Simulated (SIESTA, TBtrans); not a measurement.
# Green-function transport: 2 layers of ZrN(001) between W(100) leads (relaxed at zero bias, lead layers held), first of a series, part 2 of 3

How does the conductance change along a series of junctions, the first being 2 layers of ZrN(001) between W(100) leads (relaxed at zero bias, lead layers held)? The current runs along the third cell vector; the first and last atoms are layers of the leads.

SIESTA 5.4.2 and TBtrans 5.4.2; PBE, numerical atomic orbitals (DZP), PseudoDojo norm-conserving files converted to PSML; Green functions with half-infinite leads (the session's first sound run).

So far. Step 2 (Relaxation with the leads held): The path lists 4 of the run's 5 geometries; the energy of the last one is missing from the table. From the first geometry to the last the energy changes by -0.490 eV. Step 3 (The electrode): SIESTA lists orbital radii in bohr. The longest on the lead's atoms, 6.68 bohr, is 3.54 Å, so two such orbitals overlap up to 7.07 Å; the nearest atoms of layers two apart are 8.26 Å apart.

## 4. The junction at zero bias, 16 atoms, case layers 2

This step: PBE, numerical atomic orbitals (DZP), PseudoDojo norm-conserving files converted to PSML; periodic run of the junction (SIESTA 5.4.2).

System of this step: 2 layers of ZrN(001) between W(100) leads as built, then relaxed. The cell holds 16 atoms: 12 W, 2 N and 2 Zr. Its edges and angles: a = 3.180 Å, b = 3.180 Å, c = 24.110 Å, α = 90.0°, β = 90.0°, γ = 90.0°. Regions: left electrode layer, 4 atoms (4 W); scattering region, 8 atoms (4 W, 2 N and 2 Zr); right electrode layer, 4 atoms (4 W). The structure's axis is c.

The junction runs as a periodic cell, and its Hamiltonian is saved for the transmission.

Input file DEV.fdf:

```
SystemLabel DEV
NumberOfAtoms 16
NumberOfSpecies 3
%block ChemicalSpeciesLabel
  1 74 W
  2 7 N
  3 40 Zr
%endblock ChemicalSpeciesLabel
LatticeConstant 1.0 Ang
%block LatticeVectors
  3.180000 0.000000 0.000000
  0.000000 3.180000 0.000000
  0.000000 0.000000 24.110000
%endblock LatticeVectors
AtomicCoordinatesFormat Ang
%block AtomicCoordinatesAndAtomicSpecies
  0.000000 0.000000 0.795000 1
  1.590000 1.590000 2.385000 1
  0.000000 0.000000 3.975000 1
  1.590000 1.590000 5.565000 1
  0.000000 -0.000000 7.216231 1
  1.590000 1.590000 8.727116 1
  1.590000 1.590000 10.986521 2
  0.000000 0.000000 10.745840 3
  0.000000 0.000000 13.123408 2
  1.590000 1.590000 13.364178 3
  0.000000 0.000000 15.382816 1
  1.590000 1.590000 16.893817 1
  0.000000 0.000000 18.545000 1
  1.590000 1.590000 20.135000 1
  0.000000 0.000000 21.725000 1
  1.590000 1.590000 23.315000 1
%endblock AtomicCoordinatesAndAtomicSpecies
XC.Functional GGA
XC.Authors PBE
PAO.BasisSize DZP
PAO.EnergyShift 0.01 Ry
PAO.SplitNorm 0.15
Mesh.Cutoff 300 Ry
ElectronicTemperature 300 K
Spin non-polarized
MaxSCFIterations 200
SCF.MustConverge true
SCF.DM.Tolerance 0.0001
SCF.H.Tolerance 0.001 eV
SCF.Mixer.Method Pulay
SCF.Mixer.Weight 0.05
SCF.Mixer.History 10
WriteMullikenPop 1
%block kgrid.MonkhorstPack
  8 0 0 0.0
  0 8 0 0.0
  0 0 2 0.0
%endblock kgrid.MonkhorstPack
%block TS.Elecs
  Left
  Right
%endblock TS.Elecs
%block TS.Elec.Left
  HS ELEC.TSHS
  DM-init bulk
  chemical-potential Left
  semi-inf-direction -A3
  electrode-position 1
  bulk true
  Eta 0.0001 eV
  Out-of-core true
  tbt.Out-of-core false
%endblock TS.Elec.Left
%block TS.Elec.Right
  HS ELEC.TSHS
  DM-init bulk
  chemical-potential Right
  semi-inf-direction +A3
  electrode-position end -1
  bulk true
  Eta 0.0001 eV
  Out-of-core true
  tbt.Out-of-core false
%endblock TS.Elec.Right
%block TS.ChemPots
  Left
  Right
%endblock TS.ChemPots
%block TS.ChemPot.Left
  mu V/2
  contour.eq
    begin
      C-Left
      T-Left
    end
%endblock TS.ChemPot.Left
%block TS.Contour.C-Left
  part circle
  from -100.0 eV + V/2 to -10 kT + V/2
  points 40
  method g-legendre
%endblock TS.Contour.C-Left
%block TS.Contour.T-Left
  part tail
  from prev to inf
  points 10
  method g-fermi
%endblock TS.Contour.T-Left
%block TS.ChemPot.Right
  mu -V/2
  contour.eq
    begin
      C-Right
      T-Right
    end
%endblock TS.ChemPot.Right
%block TS.Contour.C-Right
  part circle
  from -100.0 eV - V/2 to -10 kT - V/2
  points 40
  method g-legendre
%endblock TS.Contour.C-Right
%block TS.Contour.T-Right
  part tail
  from prev to inf
  points 10
  method g-fermi
%endblock TS.Contour.T-Right
TS.Elecs.Neglect.Principal true
TS.Contours.Eq.Pole 2.5 eV
%block TS.Contours.nEq
  neq
%endblock TS.Contours.nEq
%block TS.Contour.nEq.neq
  part line
  from -|V|/2 - 5 kT to |V|/2 + 5 kT
  delta 0.02 eV
  method mid-rule
%endblock TS.Contour.nEq.neq
Diag.ParallelOverK true
SaveElectrostaticPotential true
DM.UseSaveDM true
SolutionMethod diagon
TS.HS.Save true
```

On the command line:

```bash
OMP_NUM_THREADS=1 mpirun -n 4 siesta DEV.fdf > s0.scf0.out
```

The log of the run:

```text
[set-up: chosen lines alone; mixer, timer, moment and ruler lines and repeats of a warning are left out throughout]
                           *  WELCOME TO SIESTA  *
reinit: Reading from file DEV.fdf
reinit: System Label: DEV
Semicore shell(s) with  8 electrons included in the valence for W
Semicore shell(s) with  8 electrons included in the valence for Zr
# WARNING: This information might be incomplete!
siesta: System type = bulk
initatomlists: Number of atoms, orbitals, and projectors:     16   292   436
redata: Spin configuration                          = none
redata: Mesh Cutoff                                 =   300.0000 Ry
redata: Max. number of SCF Iter                     =      200
Total number of electrons:   202.000000
siesta: k-grid: Number of k-points = 77
Attempting to read DM from file... Failed...
InitMesh: MESH = 36 x 36 x 256 = 331776
InitMesh: Mesh cutoff (required, used) =   300.000   311.593 Ry
[...]
iscf     Eharris(eV)        E_KS(eV)     FreeEng(eV)     dDmax    Ef(eV) dHmax(eV)
   scf:    1   -27675.875420   -27960.110505   -27960.118499  1.585242 -2.676508 81.927003
   scf:    2   -24637.033222   -27097.949220   -27097.976731  0.806207 -2.816624204.610522
   scf:    3   -27758.148585   -28052.389974   -28052.400583  0.808856 -2.820271 36.001830
   scf:    4   -28081.525047   -28069.391806   -28069.399756  0.054637 -2.913361 19.709161
   scf:    5   -28079.519692   -28078.053462   -28078.059472  0.093037 -3.036582  5.749242
   scf:    6   -28083.571868   -28081.342064   -28081.351342  0.126150 -3.249014  3.343231
   scf:    7   -28082.160366   -28081.839225   -28081.849069  0.039463 -3.341876  3.666639
   scf:    8   -28082.263216   -28082.143039   -28082.152446  0.050816 -3.471702  4.027187
   scf:    9   -28081.060134   -28082.088374   -28082.098897  0.042290 -3.496963  4.529652
   scf:   10   -28079.166339   -28081.775232   -28081.786379  0.043910 -3.582039  6.510473
   scf:   11   -28078.416755   -28081.727090   -28081.738783  0.049611 -3.584151  6.830731
   scf:   12   -28082.850002   -28082.417200   -28082.429019  0.018819 -3.581520  2.956473
   scf:   13   -28082.649668   -28082.561541   -28082.572986  0.007727 -3.580118  1.252842
   scf:   14   -28081.972225   -28082.323695   -28082.335491  0.012172 -3.582119  3.760357
   scf:   15   -28082.550423   -28082.593626   -28082.604381  0.020149 -3.580988  0.350054
   scf:   16   -28082.596623   -28082.595644   -28082.606482  0.001154 -3.581340  0.116625
   scf:   17   -28082.595590   -28082.595825   -28082.606714  0.000693 -3.581927  0.040181
   scf:   18   -28082.595833   -28082.595832   -28082.606707  0.000376 -3.582412  0.053859
   scf:   19   -28082.596018   -28082.595957   -28082.606780  0.000477 -3.582625  0.010542
   scf:   20   -28082.596063   -28082.596018   -28082.606800  0.000627 -3.582784  0.019930
   scf:   21   -28082.596069   -28082.596047   -28082.606809  0.000155 -3.582819  0.001724
   scf:   22   -28082.596063   -28082.596055   -28082.606810  0.000130 -3.582969  0.003124
   scf:   23   -28082.596061   -28082.596058   -28082.606810  0.000114 -3.583106  0.002390
   scf:   24   -28082.596066   -28082.596062   -28082.606811  0.000088 -3.583187  0.000695
SCF Convergence by DM+H criterion
max |DM_out - DM_in|         :     0.0000875936
max |H_out - H_in|      (eV) :     0.0006954163
SCF cycle converged after 24 iterations
[...]
siesta: E_KS(eV) =           -28082.5961
[...]
Max    0.259626    constrained
[...]
siesta: Final energy (eV):
siesta:  Band Struct. =   -6122.393582
siesta:       Kinetic =    7777.296693
siesta:       Hartree =    4007.717452
siesta:         Edftu =       0.000000
siesta:       Eso     =       0.000000
siesta:    Ext. field =       0.000000
siesta:         Exch. =   -5699.770283
siesta:         Corr. =    -418.963669
siesta:     Bulk bias =       0.000000
siesta:   Exch.-corr. =   -6118.733952
siesta:  Ion-electron =  -17557.917534
siesta:       Ion-ion =  -16190.958721
siesta:       Ekinion =       0.000000
siesta: D3 dispersion =       0.000000
siesta:         Total =  -28082.596062
siesta:         Fermi =      -3.583187
siesta: Atomic forces (eV/Ang):
siesta:      1    0.000000    0.000000   -0.173980
siesta:      2   -0.000000   -0.000000    0.111601
siesta:      3    0.000000   -0.000000    0.259626
siesta:      4   -0.000000   -0.000000    0.259361
siesta:      5   -0.000000    0.000000    0.082479
siesta:      6    0.000000   -0.000000    0.069273
siesta:      7   -0.000000    0.000000   -0.117335
siesta:      8    0.000000   -0.000000   -0.047840
siesta:      9   -0.000000    0.000000    0.117833
siesta:     10    0.000000   -0.000000    0.046936
siesta:     11   -0.000000   -0.000000   -0.067906
siesta:     12   -0.000000   -0.000000   -0.083872
siesta:     13   -0.000000   -0.000000   -0.259428
siesta:     14   -0.000000   -0.000000   -0.259402
siesta:     15    0.000000    0.000000   -0.111621
siesta:     16   -0.000000   -0.000000    0.174009
siesta: ----------------------------------------
siesta:    Tot   -0.000000   -0.000000   -0.000265
[...]
WARNING: BASIS_ENTHALPY and BASIS_HARRIS_ENTHALPY files are deprecated. They will be removed in future releases.
[...]
Mulliken Atomic Populations:
Atom #   charge [q] valence [e]  Species
     1    -0.003311   14.003311  W
     2    -0.001461   14.001461  W
     3    -0.015415   14.015415  W
     4     0.013139   13.986861  W
     5    -0.012780   14.012780  W
     6     0.155452   13.844548  W
     7    -0.828610    5.828610  N
     8     0.693000   11.307000  Zr
     9    -0.828613    5.828613  N
    10     0.692939   11.307061  Zr
    11     0.155490   13.844510  W
    12    -0.012770   14.012770  W
    13     0.013125   13.986875  W
    14    -0.015410   14.015410  W
    15    -0.001463   14.001463  W
    16    -0.003311   14.003311  W
--------------------
 Total     0.000000
[...]
Job completed
Job completed
```

Run time: 81 s. Hardware: 4 MPI ranks of Arm Neoverse V1, shared host; peak memory 1.1 GiB.

This step gave:

| Property | Result |
| --- | --- |
| free energy | -28082.6068 eV |
| Fermi energy | -3.583 eV |
| orbitals | 292 |
| lead step | 0.1058 eV |

This run is periodic; the leads' self-energies come in only at the next step. Counted from each run's Fermi level, the end layer's on-site energies lie 0.11 eV from those of the bulk electrode, a step that scatters a little.

## 5. Transmission at zero bias, 16 atoms, case layers 2

This step: PBE, numerical atomic orbitals (DZP), PseudoDojo norm-conserving files converted to PSML; Hamiltonian of the periodic cell between leads' self-energies (TBtrans 5.4.2).

T(E) comes from the Green function of the saved Hamiltonian with both leads attached, energy by energy.

Input file TBT.fdf:

```
TS.Voltage 0 eV
TBT.HS DEV.TSHS
%block TBT.k
  16 0 0 0.0
  0 16 0 0.0
  0 0 1 0.0
%endblock TBT.k
%block TBT.Contour.line
  from -1.02 eV to 1.02 eV
  delta 0.04 eV
  method mid-rule
%endblock TBT.Contour.line
TBT.T.Bulk true
TBT.DOS.Gf true
TBT.T.Eig 0
TBT.Elecs.Eta 0.0001 eV
%include DEV.fdf
```

On the command line:

```bash
OMP_NUM_THREADS=1 mpirun -n 4 tbtrans TBT.fdf > s0.tbt0.out
```

The log of the run:

```text
[set-up: chosen lines alone; mixer, timer, moment and ruler lines and repeats of a warning are left out throughout]
                           *  WELCOME TO TBtrans  *
reinit: Reading from file TBT.fdf
reinit: System Label: DEV
tbt: Number of transport k-points = 130
tbt: Electronic temperature (reference)             =  300.0000 K
tbt: No applied bias
tbt:           >> Electrodes <<
tbt: >> Left
tbt:   Chemical shift                               =    0.000000 eV
tbt:   Electronic temperature                       =  300.000000 K
tbt:   Electrode self-energy imaginary Eta          =  0.1000E-03 eV
tbt: >> Right
tbt:   Chemical shift                               =    0.000000 eV
tbt:   Electronic temperature                       =  300.000000 K
tbt:   Electrode self-energy imaginary Eta          =  0.1000E-03 eV
ts:              >> TBtrans contour <<
 Left principal cell is perfect!
 Right principal cell is perfect!
Region (8): [A]-device
  [ 5 -- 12 ]
  [ 1 -- 4 ]
  [ 13 -- 16 ]
  [ 8 -- 12 ]
Region (3): [TRI] device region
tbt: [memory] sum of electrode and sparse: 9.699 MB
tbt: Estimated file size of DEV.TBT.nc: 7.469 MB
[...]
Currents (ensure entire Fermi function window):
Left -> Right, V [V] / I [A]:  0.00000     V /  0.00000     A
Left -> Right, V [V] / P [W]:  0.00000     V /  0.00000     W
```

It took 82 s on 4 MPI ranks; peak memory 0.2 GiB.

This step gave:

| Quantity | Value |
| --- | --- |
| transmission at the Fermi level | 0.1370 |
| open channels of the lead | 1.351 |
| conductance | 0.1303 G₀ |
| conductance per area | 9.98e13 S/m² |

One spin. Transmission against energy, zero at the Fermi level:

```csv
energy (eV),transmission
-1.000,0.317
-0.960,0.269
-0.880,0.227
-0.840,0.209
-0.800,0.185
-0.720,0.181
-0.680,0.187
-0.640,0.161
-0.560,0.159
-0.520,0.160
-0.440,0.157
-0.400,0.144
-0.360,0.129
-0.280,0.129
-0.240,0.134
-0.200,0.134
-0.120,0.119
-0.080,0.118
-0.040,0.121
0.000,0.137
0.040,0.137
0.080,0.126
0.120,0.113
0.200,0.102
0.240,0.0969
0.280,0.0918
0.360,0.1000
0.400,0.103
0.440,0.125
0.480,0.129
0.520,0.127
0.560,0.126
0.640,0.115
0.680,0.138
0.720,0.131
0.800,0.156
0.840,0.172
0.880,0.179
0.960,0.189
1.000,0.194
```

At the mean Fermi level; k in fractions of b1, b2. Transmission by k, the first 40 of 130 rows:

| k1 | k2 | weight | t |
| --- | --- | --- | --- |
| -0.4375 | 0 | 0.007812 | 0.09025 |
| -0.375 | 0 | 0.007812 | 0.0341 |
| -0.3125 | 0 | 0.007812 | 0.04545 |
| -0.25 | 0 | 0.007812 | 0.07153 |
| -0.1875 | 0 | 0.007812 | 0.1567 |
| -0.125 | 0 | 0.007812 | 1.177 |
| -0.0625 | 0 | 0.007812 | 1.399 |
| 0 | 0 | 0.003906 | 1.639 |
| 0.5 | 0 | 0.003906 | 0.1015 |
| -0.4375 | 0.0625 | 0.007812 | 0.1066 |
| -0.375 | 0.0625 | 0.007812 | 0.04005 |
| -0.3125 | 0.0625 | 0.007812 | 0.01905 |
| -0.25 | 0.0625 | 0.007812 | 0.04081 |
| -0.1875 | 0.0625 | 0.007812 | 0.08595 |
| -0.125 | 0.0625 | 0.007812 | 0.5343 |
| -0.0625 | 0.0625 | 0.007812 | 1.17 |
| 0 | 0.0625 | 0.007812 | 1.399 |
| 0.0625 | 0.0625 | 0.007812 | 1.17 |
| 0.125 | 0.0625 | 0.007812 | 0.5343 |
| 0.1875 | 0.0625 | 0.007812 | 0.08595 |
| 0.25 | 0.0625 | 0.007812 | 0.04081 |
| 0.3125 | 0.0625 | 0.007812 | 0.01905 |
| 0.375 | 0.0625 | 0.007812 | 0.04005 |
| 0.4375 | 0.0625 | 0.007812 | 0.1066 |
| 0.5 | 0.0625 | 0.007812 | 0.1287 |
| -0.4375 | 0.125 | 0.007812 | 0.005447 |
| -0.375 | 0.125 | 0.007812 | 0.001004 |
| -0.3125 | 0.125 | 0.007812 | 0.008662 |
| -0.25 | 0.125 | 0.007812 | 0.01717 |
| -0.1875 | 0.125 | 0.007812 | 0.02087 |
| -0.125 | 0.125 | 0.007812 | 0.06637 |
| -0.0625 | 0.125 | 0.007812 | 0.5343 |
| 0 | 0.125 | 0.007812 | 1.177 |
| 0.0625 | 0.125 | 0.007812 | 0.5343 |
| 0.125 | 0.125 | 0.007812 | 0.06637 |
| 0.1875 | 0.125 | 0.007812 | 0.02087 |
| 0.25 | 0.125 | 0.007812 | 0.01717 |
| 0.3125 | 0.125 | 0.007812 | 0.008662 |
| 0.375 | 0.125 | 0.007812 | 0.001004 |
| 0.4375 | 0.125 | 0.007812 | 0.005447 |

Mulliken DOS an atom, one spin over height of the atomic layer and energy from the Fermi level.

Ten even steps from '_' (0.0 states/eV) to '@' (8.8 states/eV), each cell a mean:
```
____________
____________
____________
____________
____________
____________
____________
____________
____________
____________
____________
____________
..________::
**________@@
____________
==________##
::________::
::________::
____________
--________--
==________--
____________
```
Columns: height of the atomic layer (Å) from 7.22 to 16.9 (not evenly spaced); rows upwards: energy from the Fermi level (eV) from -1 to 1.

One spin. The open channels of the lead by energy, zero at the Fermi level:

| energy (eV) | open channels of the lead |
| --- | --- |
| -1.000 | 1.35 |
| -0.920 | 1.38 |
| -0.800 | 1.26 |
| -0.720 | 1.18 |
| -0.600 | 1.24 |
| -0.520 | 1.15 |
| -0.440 | 1.10 |
| -0.320 | 1.16 |
| -0.240 | 1.12 |
| -0.160 | 1.18 |
| -0.040 | 1.32 |
| 0.000 | 1.35 |
| 0.040 | 1.36 |
| 0.160 | 1.40 |
| 0.240 | 1.60 |
| 0.320 | 1.60 |
| 0.440 | 1.88 |
| 0.520 | 2.01 |
| 0.600 | 2.04 |
| 0.720 | 2.19 |
| 0.800 | 2.11 |
| 0.920 | 2.25 |
| 1.000 | 2.48 |

One spin; device region. The density of states, device by energy, zero at the Fermi level; read off at these points:

energy (eV), density of states, device (states/eV) and a bar:
```
   -1.000        2.8 #
   -0.920        2.0 #
   -0.880        1.9 #
   -0.840       24.5 ####################
   -0.800        2.0 #
   -0.760        7.7 ######
   -0.720        2.6 #
   -0.640        2.8 #
   -0.600        5.7 ####
   -0.560       10.1 ########
   -0.520        8.2 ######
   -0.440        5.6 ####
   -0.400       21.6 ##################
   -0.360        2.5 #
   -0.320        2.7 #
   -0.240        3.3 ##
   -0.200       35.5 ##############################
   -0.160        2.5 #
   -0.120        1.4 
   -0.040        1.3 
    0.000        1.5 
    0.040        1.3 
    0.120        1.2 
    0.160        1.3 
    0.240        1.2 
    0.320        1.1 
    0.360        1.6 
    0.440        1.5 
    0.520        1.6 
    0.600        1.8 #
    0.640        1.7 #
    0.720        1.9 #
    0.800        2.0 #
    0.880        2.1 #
    0.920        2.2 #
    1.000        2.5 #
```

The conductance is 0.130 G0. The layers next to the electrodes carry up to 5.3 times the density of states of their neighbours, as a mean over the energy window, which a clean join to the bulk electrodes would not give, so these densities of states aren't the junction's own. In two junctions of this kind that were run again with their own Hamiltonian in the electrode layers, the excess vanished and the conductance moved by 4 and 5 % (one of them with a smaller broadening too); single k-points can move more. By hand: With G0 = 2e²/h = 77.48 µS, G = 0.130 × 77.48 µS = 10.1 µS, a resistance of 99.0 kΩ a cell. Per area that is a resistance of 0.0100 Ω µm², or 9.04 fΩ m² once the contact resistance of the lead's 1.338 channels (thermal mean) is taken off.

## 6. The junction at zero bias, 19 atoms, case layers 3

This step: PBE, numerical atomic orbitals (DZP), PseudoDojo norm-conserving files converted to PSML; periodic run of the junction (SIESTA 5.4.2).

System of this step: 3 layers of ZrN(001) between W(100) leads as built, then relaxed. The cell holds 19 atoms: 13 W, 3 N and 3 Zr. Its edges and angles: a = 3.180 Å, b = 3.180 Å, c = 28.020 Å, α = 90.0°, β = 90.0°, γ = 90.0°. Regions: left electrode layer, 4 atoms (4 W); scattering region, 11 atoms (5 W, 3 N and 3 Zr); right electrode layer, 4 atoms (4 W). The structure's axis is c.

Changed here: layers 3.

DEV.fdf: that of step 4 with these lines changed.

```diff
@@ -1,3 +1,3 @@
 SystemLabel DEV
-NumberOfAtoms 16
+NumberOfAtoms 19
 NumberOfSpecies 3
@@ -12,3 +12,3 @@
   0.000000 3.180000 0.000000
-  0.000000 0.000000 24.110000
+  0.000000 0.000000 28.020000
 %endblock LatticeVectors
@@ -20,14 +20,17 @@
   1.590000 1.590000 5.565000 1
-  0.000000 -0.000000 7.216231 1
-  1.590000 1.590000 8.727116 1
-  1.590000 1.590000 10.986521 2
-  0.000000 0.000000 10.745840 3
-  0.000000 0.000000 13.123408 2
-  1.590000 1.590000 13.364178 3
-  0.000000 0.000000 15.382816 1
-  1.590000 1.590000 16.893817 1
-  0.000000 0.000000 18.545000 1
-  1.590000 1.590000 20.135000 1
-  0.000000 0.000000 21.725000 1
-  1.590000 1.590000 23.315000 1
+  0.000000 0.000000 7.224119 1
+  1.590000 1.590000 8.748636 1
+  1.590000 1.590000 10.968850 2
+  0.000000 0.000000 10.751277 3
+  0.000000 0.000000 13.215053 2
+  1.590000 1.590000 13.214887 3
+  1.590000 1.590000 15.461719 2
+  0.000000 0.000000 15.678758 3
+  1.590000 1.590000 17.679011 1
+  0.000000 0.000000 19.203765 1
+  1.590000 1.590000 20.846883 1
+  0.000000 0.000000 22.455000 1
+  1.590000 1.590000 24.045000 1
+  0.000000 0.000000 25.635000 1
+  1.590000 1.590000 27.225000 1
 %endblock AtomicCoordinatesAndAtomicSpecies
```

On the command line:

```bash
OMP_NUM_THREADS=1 mpirun -n 4 siesta DEV.fdf > s1.scf0.out
```

The log of the run:

```text
[...]
initatomlists: Number of atoms, orbitals, and projectors:     19   343   494
siesta: k-grid: Number of k-points = 77
Attempting to read DM from file... Failed...
InitMesh: MESH = 36 x 36 x 300 = 388800
[...]
iscf     Eharris(eV)        E_KS(eV)     FreeEng(eV)     dDmax    Ef(eV) dHmax(eV)
[...]
scf:   25   -31808.487980   -31808.487973   -31808.499520  0.000335 -3.601201  0.004039
   scf:   26   -31808.487974   -31808.487973   -31808.499521  0.000083 -3.601281  0.002007
   scf:   27   -31808.487975   -31808.487974   -31808.499522  0.000102 -3.601395  0.001269
   scf:   28   -31808.487975   -31808.487975   -31808.499522  0.000044 -3.601418  0.000844
[...]
SCF Convergence by DM+H criterion
max |DM_out - DM_in|         :     0.0000438305
max |H_out - H_in|      (eV) :     0.0008440433
SCF cycle converged after 28 iterations
siesta:         Total =  -31808.487975
siesta:         Fermi =      -3.601418
Job completed
```

Wall time 2.2 min (4 MPI ranks); peak memory 1.2 GiB.

Numbers from this step:

- free energy: -31808.4995 eV
- Fermi energy: -3.601 eV
- orbitals: 343
- lead step: 0.1562 eV

Counted from each run's Fermi level, the end layer's on-site energies lie 0.16 eV from those of the bulk electrode, which is much: features of T(E) can be displaced by as much.

(Continued in part 3 of 3.)

[Logs are printed without paths, hosts, clocks, repeated set-up lines and the standing remarks that a program may print on its own settings, such as how far it seeks lower states.]

[Hosts, paths, dates, database ids (printed as entryN), source tags and the programs' standing remarks are cut or masked in the printed files.]

[The hand estimate by Mott's formula is printed only where it lies within 25 % of the full integral.]
